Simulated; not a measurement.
## SnO (model cell, started as zinc blende), mode at q = (0.25, -0.5, -0.25) of 250.0i cm⁻¹, pattern of space group no. 121: energy from the parent against largest atomic shift, fitted and tested on a withheld row

System: SnO (model cell, started as zinc blende), mode at q = (0.25, -0.5, -0.25) of 250.0i cm⁻¹, pattern of space group no. 121, 4 Sn and 4 O in the cell. Cell as run: a = 5.323, b = 5.323, c = 6.519 Å, angles 65.9, 65.9, 90.0°, 8 atoms. From the study “SnO (model cell, started as zinc blende): a soft mode frozen in”.

Method: DFT LDA, scalar-relativistic, plane waves, PAW. Settings shared by all rows: cutoff 420 eV, Methfessel-Paxton occupations, smearing width 0.15 eV. Each path keeps the symmetry of its pattern, so a lower phase may lie along a pattern not tried. Spin-orbit coupling is left out, which can matter for the heavy elements here. A phonon run warned that its eigensolver left some bands unconverged in a pass. The starting cell was built on a prototype and not taken from a measurement, so the phase need not exist.

The table, with one value held back:

```tsv
largest atomic shift (Å)	energy from the parent (meV/atom)
0	0.0
0.04	-1.5
0.08	-5.8
0.14	-15.9
0.22	-31.2
0.32	-42.1
0.45	-16.5
0.6	?
```

Q: Fit the rows given and predict the energy from the parent at largest atomic shift = 0.6 Å.

**Law.** Measured from the parent, where it is zero, the energy is expanded in even powers of the amplitude, as for a mode whose two signs are alike. In symbols, E = c2 u² + c4 u⁴ + c6 u⁶, with energy from the parent in meV/atom.

**Fit.** Least squares on 6 rows gives c2 = -903.318, c4 = 5587 and c6 = -7549.17.

```tsv
largest atomic shift (Å)	computed	fit	computed − fit
0.04	-1.5	-1.43	-0.07
0.08	-5.8	-5.55	-0.25
0.14	-15.9	-15.62	-0.28
0.22	-31.2	-31.49	0.29
0.32	-42.1	-42.02	-0.08
0.45	-16.5	-16.51	0.01
```

The quadratic term is negative, so the parent is unstable along this mode; the fit's minimum lies at u = 0.319 Å, 42 meV/atom down.

**Prediction.** At largest atomic shift = 0.6 Å the law predicts 46.67 meV/atom. The computed value is 118.5 meV/atom, 71.83 above the prediction (153.9 % of it). The row lies beyond the fitted rows, so this is an extrapolation. The miss is 360 times the rms residual of the fit, 0.20.

So the prediction fails: the law follows the fitted rows but not this one.

Measured cost of this study's runs, whether or not they are used above (LDA, SnO, cutoff 420 eV), all on 4 threads of Arm Neoverse V2, shared host:

| run | atoms | k-mesh | q-mesh | runs | wall time |
| --- | --- | --- | --- | --- | --- |
| SCF | 2 | 6×6×6 | – | 1 | 0.42 s |
| cell relaxation | 2 | 12×12×12 | – | 2 | 2.4 to 6.8 s each |
| DFPT phonons | 2 | 12×12×12 | – | 1 | 7.5 s |
| DFPT phonons | 2 | 12×12×12 | 4×4×4 | 1 | 3.2 min |
| SCF | 4 | 10×10×8 | – | 7 | 3.7 to 4.6 s each |
| cell relaxation | 4 | 10×10×8 | – | 1 | 2.4 min |
| cell relaxation | 4 | 12×12×6 | – | 1 | 34 s |
| DFPT phonons | 4 | 12×12×6 | – | 1 | 66 s |
| SCF | 8 | 8×8×8 | – | 8 | 9.2 to 10 s each |

[Logs are printed without paths, hosts, clocks, repeated set-up lines and the standing remarks that a program may print on its own settings, such as how far it seeks lower states.]

[Hosts, paths, dates, database ids (printed as entryN), source tags and the programs' standing remarks are cut or masked in the printed files.]
